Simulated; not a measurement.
# F-CC-F chair monolayer in a perpendicular field, part 2 of 2

Aim: how the F-CC-F chair monolayer screens a field along its normal, and what the field does to its bands. A positive field points along +c.

Plane-wave DFT, PBE-D3(BJ), built-in PAW.

So far, gap on the k-mesh (eV): step 2 (relaxing the slab) 3.20.

## (3) Single point, field 0, start network

A sawtooth potential applies the field, turning back in the middle of the vacuum. With the dipole correction the typed value is the field outside the slab. The induced dipole is small, so the SCF threshold is tight.

The cell differs from the one that the last finished run ended in (c 37.367 → 21.235 Å).

The input, input.yaml:

```yaml
crystal:
  lattice:
    - [2.5980588121, 0.0, 0.0]
    - [-1.2990294061, 2.2499849318, 0.0]
    - [0.0, 0.0, 21.235109643]
  atoms:
    - { symbol: F, position: [0.6666666667, 0.3333333333, 0.4238263965] }
    - { symbol: C, position: [0.6666666667, 0.3333333333, 0.4884106871] }
    - { symbol: C, position: [0.3333333333, 0.6666666667, 0.5115893129] }
    - { symbol: F, position: [0.3333333333, 0.6666666667, 0.5761736035] }
kpoints:
  mp_grid: { grid: [24, 24, 1] }
  band_path:
    path: [[0, 0, 0], [0.5, 0, 0], [0.33333333, 0.33333333, 0], [0, 0, 0]]
    npoints: 16
hamiltonian:
  xc: pbe
  dispersion: d3bj
scf:
  occupations: { method: fermi_dirac, width: 0.02585 }
  convergence: { dr2_threshold: 1.0e-10 }
efield:
  axis: 3
  dipole_correction: true
  ramp_position: 0.97
  ramp_width: 0.06
  amplitude: 0
output:
  dos: { projected: true, e_range: [-6, 5] }
  write_potential: true
  write_density: true
  volumetric_format: npy
  elf: true
```

Launch:

```console
dft run input.yaml --threads 2 --pin off --max-ram 3072MiB --backend cpu --events-out ev --progress --plain --runs-dir out
```

Numbers of over 12 decimals in the logs are rounded to 6 here.

The log of the run:

```text
[...]
Crystal: 4 atoms, lattice volume = 124.132 Å³
Basis set: ecut = 420 eV, 2513 PW (Γ)
Bands: 15, of which v1, the nominal top of the filled ones, is band 11 counted from 1 (10 counted from 0)
Symmetry: 6 space group operations
k-points: 61 of 576 (time reversal used)
[...]
SCF iter   1: F=—  HF=-2116.610606 eV  |F-HF|=—  |Δ(HF+E_count)|=         —  Δρ=4.74e-3  dr2=1.04e-2  ethr=1.77e-3  p=0.000 e·Å  D=2.51e-14 V/Å  ΔV_dip=-0.00 eV  dr2_dipole=2.46e-9  V_vac-E_F(+/−)=5.91/5.91 eV  ⟨swp⟩=7.5  Hψ=5965  notcnv=0
efield: sawtooth ramp at fractional position 0.9700 (set: `efield.ramp_position`, or a place that a band, a saddle search or an elastic batch's reference lends), width 0.0600; the density the first Hamiltonian is built on has a dipole p = 0.000 e·Å; the dipole correction subtracts the counter field D = 2.51e-14 V/Å, which shifts the + side's vacuum level by -0.00 eV against the − side's; the planar-averaged density in the ramp window peaks in size at 1.3e-5 e/Å³
[...]
SCF iter   2: F=—  HF=-2116.609810 eV  |F-HF|=—  |Δ(HF+E_count)|=   7.95e-4  Δρ=1.85e-3  dr2=1.73e-3  ethr=4.73e-5  p=0.000 e·Å  D=4.23e-5 V/Å  ΔV_dip=-0.00 eV  dr2_dipole=2.32e-8  V_vac-E_F(+/−)=5.96/5.96 eV  ⟨swp⟩=2.9  Hψ=2300  notcnv=0
[...]
SCF iter   9: F=-2116.610267 eV  HF=-2116.610267 eV  |F-HF|=8.41e-11  |Δ(HF+E_count)|=   2.31e-9  Δρ=3.51e-7  dr2=8.47e-11  ethr=1.00e-12  p=0.000 e·Å  D=4.71e-7 V/Å  ΔV_dip=-0.00 eV  dr2_dipole=4.14e-13  V_vac-E_F(+/−)=6.08/6.08 eV  ⟨swp⟩=6.3  Hψ=3420  notcnv=0
the search or the solves at the SCF's close seem to have found levels that the self-consistency loop had missed (the run counts 1). By its estimate they hold under 1e-12 electrons; where the run keeps them, the occupations were computed again with them
SCF 1 converged in 9 iterations: F = -2116.610267 eV  dr2 = 8.47e-11
[...]
NSCF: frozen V_eff on 49 k-points
efield: sawtooth ramp at fractional position 0.9700 (kept from the solve that this one continues, or follows in the run), width 0.0600; the density the first Hamiltonian is built on has a dipole p = 0.000 e·Å; the dipole correction subtracts the counter field D = 4.71e-7 V/Å, which shifts the + side's vacuum level by -0.00 eV against the − side's; the planar-averaged density in the ramp window peaks in size at 1.6e-5 e/Å³
[...]
SCF converged after 9 iterations
Free energy (F): -2116.610267 eV
[...]
Internal energy: -2116.610267 eV  (E = F + TS)
E sigma→0 (E₀):  -2116.610267 eV
Fermi energy:    -2.655282 eV
Dipole field:    D = -0.000001 V/Å  (p = -0.000000 e·Å, saw-weighted, corrected)
Work function:   Φ+ = 6.0788 eV   Φ− = 6.0787 eV
Levels:          The Fermi level and band energies are counted from a zero that moves with the ramp; work functions are not
[...]
--- Band table (eV; the first three rows and the last of 61) ---
  k-point 0: bands = [... 7 lower, -7.3748, -7.3748, -4.2706, -4.2706, -1.0672, 3.0981, 3.1322, 3.1322]
  k-point 1: bands = [... 7 lower, -7.4056, -7.3809, -4.3974, -4.3148, -0.9631, 3.1068, 3.1915, 3.2514]
  k-point 2: bands = [... 7 lower, -7.4972, -7.4001, -4.7329, -4.4361, -0.6977, 3.1443, 3.3357, 3.5292]
  k-point 60: bands = [... 7 lower, -9.3109, -7.9397, -7.9397, -7.2713, 4.6816, 4.6816, 6.7083, 8.2449]
```

It took 24 s on 2 threads of Intel Xeon at 2.50GHz (Skylake/Cascade Lake), shared host; peak memory 0.49 GiB.

This step gave:

- dipole along the normal: -4.31e-7 e·Å
- gap along the path: 3.203 eV
- smallest direct gap along the path: 3.203 eV
- ionisation energy, upper face: 7.694 eV
- electron affinity, upper face: 4.491 eV
- gap, the smaller of path and mesh: 3.203 eV

Running mean over a fixed 2.5 Å (it still follows the layers) of the planar mean; the ramp of the sawtooth is left out. Electron's electrostatic potential energy less the Fermi level against z:

| z (Å) | electron's electrostatic potential energy less the Fermi level (eV) |
| --- | --- |
| 2.95 | 6.08 |
| 3.39 | 6.08 |
| 3.83 | 6.08 |
| 4.13 | 6.08 |
| 4.57 | 6.08 |
| 5.01 | 6.08 |
| 5.46 | 6.08 |
| 5.90 | 6.08 |
| 6.19 | 6.08 |
| 6.64 | 6.06 |
| 7.08 | 5.95 |
| 7.52 | 4.91 |
| 7.96 | 2.86 |
| 8.41 | 1.09 |
| 8.70 | -0.141 |
| 9.14 | -3.67 |
| 9.59 | -8.27 |
| 10.03 | -10.8 |
| 10.47 | -10.5 |
| 10.77 | -10.5 |
| 11.21 | -10.8 |
| 11.65 | -8.27 |
| 12.09 | -3.67 |
| 12.53 | -0.141 |
| 12.83 | 1.09 |
| 13.27 | 2.86 |
| 13.71 | 4.91 |
| 14.16 | 5.95 |
| 14.60 | 6.06 |
| 15.04 | 6.08 |
| 15.34 | 6.08 |
| 15.78 | 6.08 |
| 16.22 | 6.08 |
| 16.66 | 6.08 |
| 17.11 | 6.08 |
| 17.40 | 6.08 |
| 17.84 | 6.08 |
| 18.29 | 6.08 |

The density of states has structure finer than the step of the table below, so its rows give means over 0.25 eV, whole bins alone (the curve runs from -6 to 3.57 eV). Peaks (eV: height): -5.560: 8.64, -5.170: 5.65, -3.050: 2.36.

Table of density of states by energy, zero at the Fermi level of the run, which the smearing sets inside the gap; means over each step:

| energy (eV) | density of states (states/eV a cell) |
| --- | --- |
| -5.75 | 1.51 |
| -5.50 | 4.86 |
| -5.25 | 4.30 |
| -5.00 | 3.44 |
| -4.75 | 2.05 |
| -4.50 | 0.939 |
| -4.25 | 0.943 |
| -4.00 | 0.961 |
| -3.75 | 1.01 |
| -3.50 | 1.11 |
| -3.25 | 1.34 |
| -3.00 | 1.66 |
| -2.75 | 1.00 |
| -2.50 | 0.754 |
| -2.25 | 0.599 |
| -2.00 | 0.496 |
| -1.75 | 0.389 |
| -1.50 | 0.00685 |
| -1.25 | 0 |
| -1.00 | 0 |
| -0.75 | 0 |
| -0.50 | 0 |
| -0.25 | 0 |
| 0.00 | 0 |
| 0.25 | 0 |
| 0.50 | 0 |
| 0.75 | 0 |
| 1.00 | 0 |
| 1.25 | 0 |
| 1.50 | 0.00679 |
| 1.75 | 0.135 |
| 2.00 | 0.164 |
| 2.25 | 0.197 |
| 2.50 | 0.236 |
| 2.75 | 0.285 |
| 3.00 | 0.346 |
| 3.25 | 0.433 |

Projected DOS per atom over height of the atomic layer and energy from the Fermi level. Layers: F C C F from below.

Ten even steps from '0' (0.00 states/eV) to '9' (1.91 states/eV), each cell a mean:
```
0000
0000
0000
0000
0000
0000
0000
0000
0000
0000
0000
0000
0000
0000
1001
2112
2002
1001
2002
7007
9009
5005
```
Columns: height of the atomic layer (Å) from 9 to 12.2 (not evenly spaced); rows upwards: energy from the Fermi level (eV) from -5.96 to 3.58.

Electronic bands along the path, in eV, zero at the Fermi level of the run, which the smearing sets inside the gap:

| point | band 8 | band 9 | band 10 | band 11 | band 12 | band 13 | band 14 | band 15 |
| --- | --- | --- | --- | --- | --- | --- | --- | --- |
| Γ | -4.72 | -4.72 | -1.62 | -1.62 | 1.59 | 5.75 | 5.79 | 5.79 |
| halfway | -5.56 | -4.94 | -4.09 | -2.52 | 3.22 | 6.19 | 7.48 | 7.88 |
| M | -6.24 | -5.70 | -5.19 | -3.04 | 3.84 | 7.17 | 7.37 | 11.11 |
| halfway | -6.42 | -5.52 | -5.32 | -3.80 | 5.78 | 7.55 | 7.97 | 10.21 |
| K | -6.66 | -5.28 | -5.28 | -4.62 | 7.34 | 7.34 | 9.36 | 10.90 |
| halfway | -5.47 | -5.46 | -4.11 | -3.13 | 4.05 | 7.20 | 8.07 | 8.08 |
| Γ | -4.72 | -4.72 | -1.62 | -1.62 | 1.59 | 5.75 | 5.79 | 5.79 |

The electronic bands as a text plot (rows in eV, shown from -9.6 to 5.8 only):

```
    5.5 |+++                      ++            +              ++
    4.8 |                        +               ++
    4.2 |                     +++                  +++
    3.5 |           ++++++++++                        +++
    2.9 |       ++++                                     +
    2.3 |   ++++                                          +++
    1.6 |+++                                                 ++++
    1.0 |
    0.3 |
   -0.3 |
   -1.0 |
   -1.6 |****                                               *****
   -2.2 |   ********                                     ******
   -2.9 |      *    ************                    ********
   -3.5 |       ***             ****             ***  ***
   -4.2 |          **               ***     *****  ***
   -4.8 |****************              ***** ******    **********
   -5.4 |       *****   **********************************
   -6.1 |*******     **************            ****       *******
   -6.7 |   *** ****               ************        ***  *
   -7.4 |      **   ******                          ***  ***
   -8.0 |*************    ********             *****  ***********
   -8.7 |        **   *************************    ****
   -9.3 |          **   ***********          *********
         Γ                   M           K                      Γ
```

Valence density in the ca plane at fractional y = 0.333, with atoms of F and C within 0.2 Å of it. It is the smooth field of the valence electrons, not physical close to the nuclei.

Values in units of 1e0 e/Å³, 5 rows by 16 columns, each cell a mean:
```
0.0 0.0 0.0 0.0 0.0 0.0 0.3 3.0 1.1 0.7 0.1 0.0 0.0 0.0 0.0 0.0
0.0 0.0 0.0 0.0 0.0 0.0 0.6 7.8 1.8 0.8 0.1 0.0 0.0 0.0 0.0 0.0
0.0 0.0 0.0 0.0 0.0 0.0 0.2 2.7 1.1 0.7 0.2 0.1 0.0 0.0 0.0 0.0
0.0 0.0 0.0 0.0 0.0 0.0 0.0 0.2 0.4 0.6 0.6 0.2 0.0 0.0 0.0 0.0
0.0 0.0 0.0 0.0 0.0 0.0 0.0 0.2 0.4 0.6 0.5 0.1 0.0 0.0 0.0 0.0
```
Columns run along c (16.0 Å, from fractional 0.08 to 0.83 of the cell), rows up along a (2.6 Å). Atoms in or near the plane, at fractional coordinates: F at (0.42, 0.67), C at (0.49, 0.67).

Electrostatic potential energy in the ca plane at fractional y = 0.333, with atoms of F and C within 0.2 Å of it. With pseudopotentials it is smooth inside the atoms' cores, unlike the true potential.

Values in eV, 5 rows by 16 columns, each cell a mean:
```
  3   3   3   3   3   3   1 -25 -25 -14   0   3   3   3   3   3
  3   3   3   3   3   3  -4 -42 -40 -23   1   3   3   3   3   3
  3   3   3   3   3   3   1 -22 -23 -14   0   3   3   3   3   3
  3   3   3   3   3   3   3   1  -5 -10  -3   2   3   3   3   3
  3   3   3   3   3   3   3   1  -5  -9  -2   2   3   3   3   3
```
Columns run along c (16.0 Å, from fractional 0.08 to 0.83 of the cell; values clipped at the 3rd and 97th percentile), rows up along a (2.6 Å). Atoms in or near the plane, at fractional coordinates: F at (0.42, 0.67), C at (0.49, 0.67).

ELF in the ca plane at fractional y = 0.333, with atoms of F and C within 0.2 Å of it. It is the smooth field of the valence electrons, not physical close to the nuclei.

Ten even steps from '0' (0.00) to '9' (0.82), each cell a mean:
```
00000000000000000269984699511321000000000000
00000000000000000379887447400000000000000000
00000000000000000389678314400000000000000000
00000000000000000379987568510110000000000000
00000000000000000159973699512441000000000000
00000000000000000013321488425874100000000000
00000000000000000000000367436985100000000000
00000000000000000024531488525873100000000000
```
Columns run along c (16.0 Å, from fractional 0.08 to 0.83 of the cell), rows up along a (2.6 Å). Atoms in or near the plane, at fractional coordinates: F at (0.42, 0.67), C at (0.49, 0.67).

The gap is 3.20 eV, with the valence edge 7.69 eV and the conduction edge 4.49 eV under the upper vacuum level.

## (4) Single point, field 0.1 V/Å

Changes to input.yaml since step 3:

```diff
@@ -24,7 +24,6 @@
   dipole_correction: true
-  ramp_position: 0.97
-  ramp_width: 0.06
-  amplitude: 0
+  ramp_position: 0.9294
+  ramp_width: 0.1413
+  amplitude: 0.1
 output:
-  dos: { projected: true, e_range: [-6, 5] }
   write_potential: true
@@ -32,2 +31 @@
   volumetric_format: npy
-  elf: true
```

The log of the run:

```text
[...]
Crystal: 4 atoms, lattice volume = 124.132 Å³
Basis set: ecut = 420 eV, 2513 PW (Γ)
Bands: 15, of which v1, the nominal top of the filled ones, is band 11 counted from 1 (10 counted from 0)
Symmetry: 6 space group operations
k-points: 61 of 576 (time reversal used)
[...]
--- Band table (eV; the first three rows and the last of 61) ---
  k-point 0: bands = [... 7 lower, -7.3745, -7.3745, -4.2707, -4.2707, -1.0676, 2.8487, 3.1320, 3.1320]
  k-point 1: bands = [... 7 lower, -7.4054, -7.3807, -4.3975, -4.3148, -0.9636, 2.8960, 3.1536, 3.2512]
  k-point 2: bands = [... 7 lower, -7.4972, -7.3999, -4.7329, -4.4361, -0.6982, 3.0235, 3.2194, 3.5910]
  k-point 60: bands = [... 7 lower, -9.3115, -7.9647, -7.9148, -7.2711, 4.6673, 4.6953, 6.7081, 8.2378]
[key lines of the parts left out:]
SCF converged after 12 iterations
Free energy (F): -2116.610825 eV
Fermi energy:    -2.655539 eV
Dipole field:    D = 0.016260 V/Å  (p = 0.011154 e·Å, saw-weighted, corrected)
```

It took 26 s on 2 threads; peak memory 0.46 GiB.

The dipole is 0.0112 e·Å, and the gap 3.203 eV.

## (5) Single point, field -0.1 V/Å

Changes to input.yaml since step 4:

```diff
@@ -26,3 +26,3 @@
   ramp_width: 0.1413
-  amplitude: 0.1
+  amplitude: -0.1
 output:
```

The log of the run:

```text
[...]
Crystal: 4 atoms, lattice volume = 124.132 Å³
Basis set: ecut = 420 eV, 2513 PW (Γ)
Bands: 15, of which v1, the nominal top of the filled ones, is band 11 counted from 1 (10 counted from 0)
Symmetry: 6 space group operations
k-points: 61 of 576 (time reversal used)
[...]
--- Band table (eV; the first three rows and the last of 61) ---
  k-point 0: bands = [... 7 lower, -7.3743, -7.3743, -4.2705, -4.2705, -1.0674, 2.8488, 3.1322, 3.1322]
  k-point 1: bands = [... 7 lower, -7.4052, -7.3805, -4.3973, -4.3147, -0.9634, 2.8961, 3.1537, 3.2514]
  k-point 2: bands = [... 7 lower, -7.4970, -7.3998, -4.7327, -4.4360, -0.6980, 3.0236, 3.2196, 3.5912]
  k-point 60: bands = [... 7 lower, -9.3113, -7.9645, -7.9146, -7.2709, 4.6675, 4.6955, 6.7082, 8.2380]
[key lines of the parts left out:]
SCF converged after 12 iterations
Free energy (F): -2116.610825 eV
Fermi energy:    -2.655361 eV
Dipole field:    D = -0.016260 V/Å  (p = -0.011154 e·Å, saw-weighted, corrected)
```

Wall time 26 s (2 threads); peak memory 0.46 GiB.

The dipole is -0.0112 e·Å, and the gap 3.203 eV.

## (6) Response, atoms held

This step: plane-wave DFT, PBE-D3(BJ), built-in PAW; response to a field along the normal, atoms held.

The dipoles give the slope, and the difference of two potentials shows where the field is screened.

Numbers from this step:

```
equivalent conductor thickness p/(ε₀AE) : 3.453 Å
distance between the outer atoms        : 3.235 Å
```

Dipole of the cell against applied field:

| applied field (V/Å) | dipole of the cell (e·Å) |
| --- | --- |
| -0.1000 | -0.0112 |
| 0.0000 | -4.3e-7 |
| 0.1000 | 0.0112 |

Local field over the applied field, running mean. From the potentials at -0.1 and 0.1 V/Å; running mean over 2.5 Å. The local field over applied field by z:

| z (Å) | local field over applied field |
| --- | --- |
| 4.13 | 1.000 |
| 4.42 | 1.000 |
| 4.87 | 1.000 |
| 5.16 | 1.000 |
| 5.60 | 1.000 |
| 5.90 | 0.999 |
| 6.19 | 0.997 |
| 6.64 | 0.987 |
| 6.93 | 0.969 |
| 7.23 | 0.931 |
| 7.67 | 0.828 |
| 7.96 | 0.746 |
| 8.41 | 0.615 |
| 8.70 | 0.533 |
| 9.00 | 0.453 |
| 9.44 | 0.314 |
| 9.73 | 0.247 |
| 10.03 | 0.225 |
| 10.47 | 0.220 |
| 10.77 | 0.220 |
| 11.21 | 0.225 |
| 11.50 | 0.247 |
| 11.80 | 0.314 |
| 12.24 | 0.453 |
| 12.53 | 0.533 |
| 12.83 | 0.615 |
| 13.27 | 0.746 |
| 13.57 | 0.828 |
| 14.01 | 0.931 |
| 14.30 | 0.969 |
| 14.60 | 0.987 |
| 15.04 | 0.997 |
| 15.34 | 0.999 |
| 15.63 | 1.000 |
| 16.07 | 1.000 |
| 16.37 | 1.000 |
| 16.81 | 1.000 |
| 17.11 | 1.000 |

Electrons, planar mean, per unit field. Induced electron density against z:

| z (Å) | induced electron density (e/Å³ per V/Å) |
| --- | --- |
| 4.13 | -4.1e-7 |
| 4.57 | 4.6e-7 |
| 5.01 | -2.9e-7 |
| 5.46 | 1.0e-6 |
| 5.90 | 2.3e-6 |
| 6.34 | 1.3e-5 |
| 6.78 | 5.5e-5 |
| 7.23 | 2.3e-4 |
| 7.67 | 8.4e-4 |
| 8.11 | 0.00266 |
| 8.55 | 0.00456 |
| 9.00 | 5.0e-5 |
| 9.44 | 1.3e-4 |
| 9.88 | -7.0e-4 |
| 10.32 | 0.00444 |
| 10.91 | -0.00444 |
| 11.35 | 7.0e-4 |
| 11.80 | -1.3e-4 |
| 12.24 | -5.0e-5 |
| 12.68 | -0.00456 |
| 13.12 | -0.00266 |
| 13.57 | -8.4e-4 |
| 14.01 | -2.3e-4 |
| 14.45 | -5.5e-5 |
| 14.89 | -1.3e-5 |
| 15.34 | -2.3e-6 |
| 15.78 | -1.0e-6 |
| 16.22 | 2.9e-7 |
| 16.66 | -4.6e-7 |
| 17.11 | 4.1e-7 |

The smaller of the gaps on the path and on the k-mesh, counted as 0 under 0.03 eV; in a wide-gap layer a fall can come from a state in the tilted vacuum. The gap stays at 3.20 eV for applied field from -0.1 to 0.1 V/Å.

By hand: between -0.1 and 0.1 V/Å the dipole changes by 0.02231 e·Å, a slope of 0.1115 e·Å²/V. A perfect conductor of thickness t has p = ε₀AEt, so t = 180.95 × 0.1115 / 5.846 = 3.45 Å (e/ε₀ = 180.95 V·Å, A in Å²).

The induced dipole is that of a conductor 3.45 Å thick.

## (7) Summary of results

```
gap without field                          : 3.20 eV
ionisation energy, upper face              : 7.69 eV
electron affinity, upper face              : 4.49 eV
equivalent conductor thickness, atoms held : 3.45 Å
```

What this shows: The induced dipole equals that of a perfect conductor 3.45 Å thick, while the outer atoms lie 3.24 Å apart; an out-of-plane ε follows only once a thickness t is chosen, by 1 − 1/ε = 3.45 Å / t. The gap stays within 0.01 eV of 3.20 eV over the fields run, up to 0.1 V/Å in size. Semilocal functionals give gaps that are too small, and excitons are not included.

[Logs are printed without paths, hosts, clocks, repeated set-up lines and the standing remarks that a program may print on its own settings, such as how far it seeks lower states.]

[Hosts, paths, dates, database ids (printed as entryN), source tags and the programs' standing remarks are cut or masked in the printed files.]

[Maps of the electrostatic potential energy from the program leave out the sawtooth potential of an applied field or a dipole correction, so their vacuum need not be flat; planar profiles and work functions include it.]

[The density of states shown here was stored with 400 of the rows of the run's finer table, so its peaks can read low, often by over a quarter, or be missed, and its means over a window can be off by a tenth or more.]
